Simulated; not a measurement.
# Simulated STM of Rh(100)-c(2x2)-Sb, hollow site, part 4 of 4

Wanted: filled- and empty-state images of Rh(100)-c(2x2)-Sb, hollow site.

Plane-wave DFT, PBE-D3(BJ), built-in PAW (the session's first sound run).

So far, work function, upper face (eV): step 2 (relaxation, PBE D3(BJ)) 4.45; step 3 (images and spectra, PBE D3(BJ)) 4.44; step 4 (another functional: hamiltonian.xc = "r2scan") 4.60; step 5 (another functional: hamiltonian.xc = "lda") 4.68.

**6. The same run with other settings**

This step: plane-wave DFT, PBE-D3(BJ), built-in PAW; Tersoff-Hamann images.

A run with a changed input: it repeats the earlier run that gave the images with kpoints.mp_grid.grid from [16, 16, 1] to [4, 4, 1]; its output block differs too.

File input.yaml:

```yaml
crystal:
  lattice:
    - [3.8, 0.0, 0.0]
    - [0.0, 3.8, 0.0]
    - [0.0, 0.0, 24.8452142084]
  atoms:
    - { symbol: Rh, position: [0.0, 0.5, 0.3421182015] }
    - { symbol: Rh, position: [0.5, 0.0, 0.3421182015] }
    - { symbol: Rh, position: [0.0, 0.0, 0.4185916818] }
    - { symbol: Rh, position: [0.5, 0.5, 0.4185916818] }
    - { symbol: Rh, position: [0.0, 0.5, 0.4961884385] }
    - { symbol: Rh, position: [0.5, 0.0, 0.4937399463] }
    - { symbol: Rh, position: [0.0, 0.0, 0.5713246852] }
    - { symbol: Rh, position: [0.5, 0.5, 0.5713246852] }
    - { symbol: Sb, position: [0.5, 0.0, 0.6454737428] }
kpoints:
  mp_grid: { grid: [4, 4, 1] }
hamiltonian:
  xc: pbe
  dispersion: d3bj
scf:
  occupations: { method: fermi_dirac, width: 0.05 }
  convergence: { dr2_threshold: 1.0e-09 }
  n_extra_bands: 20
efield:
  axis: 3
  dipole_correction: true
  ramp_position: 0.97
  ramp_width: 0.06
output:
  band_densities: [{ e_range: [-1.0, 0] }, { e_range: [0, 1.0] }]
  write_potential: true
  write_density: true
  volumetric_format: npy
```

The run is started by

```sh
> dft run input.yaml --threads 4 --pin off --max-ram 6144MiB --backend cpu --events-out ev --progress --plain --runs-dir out
```

Numbers of over 12 decimals in the logs are rounded to 6 here.

Output:

```text
[...]
Crystal: 9 atoms, lattice volume = 358.765 Å³
Basis set: ecut = 420 eV, 6979 PW (Γ)
Bands: 96, of which v1, the nominal top of the filled ones, is band 76 counted from 1 (75 counted from 0)
Symmetry: 8 space group operations
[...]
k-points: 6 of 16
[...]
SCF iter   1: F=—  HF=-57710.073598 eV  |F-HF|=—  |Δ(HF+E_count)|=         —  Δρ=1.09e-2  dr2=2.84e0  ethr=1.77e-3  p=0.096 e·Å  D=4.83e-2 V/Å  ΔV_dip=-1.20 eV  dr2_dipole=3.00e-1  V_vac-E_F(+/−)=3.58/4.78 eV  ⟨swp⟩=7.8  Hψ=2581  notcnv=0  defer=27
[...]
SCF iter  12: F=-57709.954548 eV  HF=-57709.954548 eV  |F-HF|=1.28e-9  |Δ(HF+E_count)|=   1.62e-9  Δρ=2.23e-7  dr2=1.52e-10  ethr=1.00e-12  p=0.055 e·Å  D=2.80e-2 V/Å  ΔV_dip=-0.70 eV  dr2_dipole=1.79e-12  V_vac-E_F(+/−)=4.36/5.05 eV  ⟨swp⟩=3.2  Hψ=1184  notcnv=0
SCF 1 converged in 12 iterations: F = -57709.954548 eV  dr2 = 1.52e-10
[...]
SCF converged after 12 iterations
Free energy (F): -57709.954548 eV
[...]
Internal energy: -57709.865583 eV  (E = F + TS)
E sigma→0 (E₀):  -57709.910066 eV
Entropy (-TS):   -0.088965 eV (-9.885 meV/atom)
Fermi energy:    4.786988 eV
Dipole field:    D = 0.027987 V/Å  (p = 0.055488 e·Å, saw-weighted, corrected)
Work function:   Φ+ = 4.3552 eV   Φ− = 5.0505 eV
[...]
--- Band table (eV; the first three rows and the last of 6) ---
  k-point 0: bands = [... 72 lower, 4.8637, 5.0765, 5.2084, 5.4079, 5.4392, 5.4392, 5.7175, 5.7609, ... 16 higher]
  k-point 1: bands = [... 72 lower, 4.4083, 4.4625, 4.7199, 4.8096, 4.9008, 5.1284, 5.1750, 5.3954, ... 16 higher]
  k-point 2: bands = [... 72 lower, 3.7006, 3.7987, 3.9149, 4.1015, 4.3389, 4.5212, 5.0301, 5.2795, ... 16 higher]
  k-point 5: bands = [... 72 lower, 4.4325, 4.4325, 5.0563, 5.0563, 5.0855, 5.1057, 5.2644, 5.2644, ... 16 higher]
--- Band densities, each state counted as filled ---
  window                                       electrons  max residual (eV)  cut levels
  e_range: [-1, 0]                             12.250000             2.4e-6           0
  e_range: [0, 1]                              12.000000             2.5e-4           0
```

It took 5.2 s on 4 threads of Intel Xeon Platinum 8488C (Sapphire Rapids), shared host; peak memory 0.99 GiB.

```csv
quantity,this run,earlier run,difference
"work function, upper face (eV)",4.355,4.436,-0.080
"work function, lower face (eV)",5.051,5.031,0.019
dipole along the normal (e·Å),0.05549,0.04754,0.0079
decay constant at -1 V (Å⁻¹),1.224,1.189,0.035
"corrugation at -1 V, setpoint from 3 Å (Å)",1.002,0.8717,0.13
decay constant at +1 V (Å⁻¹),1.036,1.071,-0.036
"corrugation at +1 V, setpoint from 3 Å (Å)",0.5824,0.5518,0.031
```

What moves beyond 0.01 in its unit (for the dipole 0.5 % and 5e-5 e·Å, for corrugations under 0.1 Å a tenth of their size): dipole along the normal (+0.00794 e·Å), corrugation at -1 V, setpoint from 3 Å (+0.13 Å), work function, upper face (-0.0805 eV), decay constant at +1 V (-0.036 Å⁻¹) and decay constant at -1 V (+0.0348 Å⁻¹), among others.

The change shows in the results, which are not taken further.

**7. Varying the input**

Another changed input: it repeats the earlier run that gave the images with efield.dipole_correction from true to false and efield.amplitude to 0.1; its output block differs too.

input.yaml, as its differences from that of step 6:

```diff
@@ -16,3 +16,3 @@
 kpoints:
-  mp_grid: { grid: [4, 4, 1] }
+  mp_grid: { grid: [16, 16, 1] }
 hamiltonian:
@@ -26,5 +26,6 @@
   axis: 3
-  dipole_correction: true
+  dipole_correction: false
   ramp_position: 0.97
   ramp_width: 0.06
+  amplitude: 0.1
 output:
```

Output:

```text
[...]
Crystal: 9 atoms, lattice volume = 358.765 Å³
Basis set: ecut = 420 eV, 6979 PW (Γ)
Bands: 96, of which v1, the nominal top of the filled ones, is band 76 counted from 1 (75 counted from 0)
Symmetry: 8 space group operations
[...]
k-points: 45 of 256
[...]
SCF iter   1: F=—  HF=-57710.626250 eV  |F-HF|=—  |Δ(HF+E_count)|=         —  Δρ=3.30e-2  dr2=5.50e1  ethr=1.77e-3  p=0.096 e·Å  V_vac-E_F(+/−)=5.40/3.24 eV  ⟨swp⟩=8.2  Hψ=20027  notcnv=0  defer=204
[...]
SCF iter  12: F=-57710.002739 eV  HF=-57710.002739 eV  |F-HF|=6.55e-11  |Δ(HF+E_count)|=   2.05e-9  Δρ=1.17e-7  dr2=7.55e-11  ethr=1.00e-12  p=0.230 e·Å  V_vac-E_F(+/−)=5.73/3.72 eV  ⟨swp⟩=3.7  Hψ=9341  notcnv=0
SCF 1 converged in 12 iterations: F = -57710.002739 eV  dr2 = 7.55e-11
[...]
SCF converged after 12 iterations
Free energy (F): -57710.002739 eV
[...]
Internal energy: -57709.916781 eV  (E = F + TS)
E sigma→0 (E₀):  -57709.959760 eV
Entropy (-TS):   -0.085958 eV (-9.551 meV/atom)
Fermi energy:    4.716599 eV
Dipole field:    D = 0.115901 V/Å  (p = 0.229792 e·Å, saw-weighted)
Work function:   not extracted (applied field tilts the vacuum); planar V_es + V_field profile in the machine report
[...]
--- Band table (eV; the first three rows and the last of 45) ---
  k-point 0: bands = [... 72 lower, 4.8015, 5.0172, 5.1398, 5.3318, 5.3748, 5.3748, 5.6995, 5.7170, ... 16 higher]
  k-point 1: bands = [... 72 lower, 4.8629, 4.9427, 5.2026, 5.2504, 5.3488, 5.3666, 5.5586, 5.6447, ... 16 higher]
  k-point 2: bands = [... 72 lower, 4.7031, 4.8887, 5.0459, 5.1491, 5.1765, 5.3663, 5.4697, 5.6548, ... 16 higher]
  k-point 44: bands = [... 72 lower, 4.3650, 4.3650, 5.0028, 5.0028, 5.0406, 5.0497, 5.1951, 5.1951, ... 16 higher]
--- Band densities, each state counted as filled ---
  window                                       electrons  max residual (eV)  cut levels
  e_range: [-1, 0]                             13.078125             3.3e-6           0
  e_range: [0, 1]                              11.218750             4.4e-4           0
```

Wall time 40 s (4 threads); peak memory 2 GiB.

```csv
quantity,this run,earlier run,difference
dipole along the normal (e·Å),0.2298,0.04754,0.18
decay constant at -1 V (Å⁻¹),1.266,1.189,0.077
"corrugation at -1 V, setpoint from 3 Å (Å)",0.8514,0.8717,-0.020
decay constant at +1 V (Å⁻¹),1.160,1.071,0.088
"corrugation at +1 V, setpoint from 3 Å (Å)",0.5464,0.5518,-0.0053
```

The applied field differs between the two, so the dipoles differ in any case.

With the dipole correction off, the periodic images add a field of their own to the typed one.

Besides the dipole, what moves beyond 0.01 in its unit (for the dipole 0.5 % and 5e-5 e·Å, for corrugations under 0.1 Å a tenth of their size): decay constant at +1 V (+0.0882 Å⁻¹), decay constant at -1 V (+0.0767 Å⁻¹) and corrugation at -1 V, setpoint from 3 Å (-0.0203 Å).

These numbers are not those of the isolated slab.

**8. What came out**

```json
{
  "work function": "4.44 eV",
  "filled states, sample bias -0.3 V, setpoint the mean density at 3 Å": "corrugation 0.87 Å, highest over Sb",
  "filled states, sample bias -0.3 V, setpoint the mean density at 5 Å": "corrugation 0.24 Å, highest over Sb",
  "filled states, sample bias -1 V, setpoint the mean density at 3 Å": "corrugation 0.87 Å, highest over Sb",
  "filled states, sample bias -1 V, setpoint the mean density at 5 Å": "corrugation 0.23 Å, highest over Sb",
  "filled states, sample bias -2 V, setpoint the mean density at 3 Å": "corrugation 0.91 Å, highest over Sb",
  "filled states, sample bias -2 V, setpoint the mean density at 5 Å": "corrugation 0.24 Å, highest over Sb",
  "empty states, sample bias +0.3 V, setpoint the mean density at 3 Å": "corrugation 0.68 Å, highest over Sb",
  "empty states, sample bias +0.3 V, setpoint the mean density at 5 Å": "corrugation 0.20 Å, highest over Sb",
  "empty states, sample bias +1 V, setpoint the mean density at 3 Å": "corrugation 0.55 Å, highest over Sb",
  "empty states, sample bias +1 V, setpoint the mean density at 5 Å": "corrugation 0.14 Å, highest over Sb",
  "empty states, sample bias +2 V, setpoint the mean density at 3 Å": "corrugation 0.42 Å, highest over Sb",
  "empty states, sample bias +2 V, setpoint the mean density at 5 Å": "corrugation 0.084 Å, highest over Sb"
}
```

The bright spots lie over Sb in the filled states and over Sb in the empty states, with corrugations from 0.084 to 0.91 Å. Between 3 and 5 Å the density falls as exp(−2κz) with κ from 0.97 to 1.22 Å⁻¹, so the current drops by a factor of 6.9 to 12 per ångström. The Tersoff-Hamann model takes an s-wave tip and leaves out forces between tip and sample. The in-plane cell was held at the value typed in, not relaxed. Spin-orbit coupling is left out, which matters for the bands of elements this heavy.

[Logs are printed without paths, hosts, clocks, repeated set-up lines and the standing remarks that a program may print on its own settings, such as how far it seeks lower states.]

[Hosts, paths, dates, database ids (printed as entryN), source tags and the programs' standing remarks are cut or masked in the printed files.]
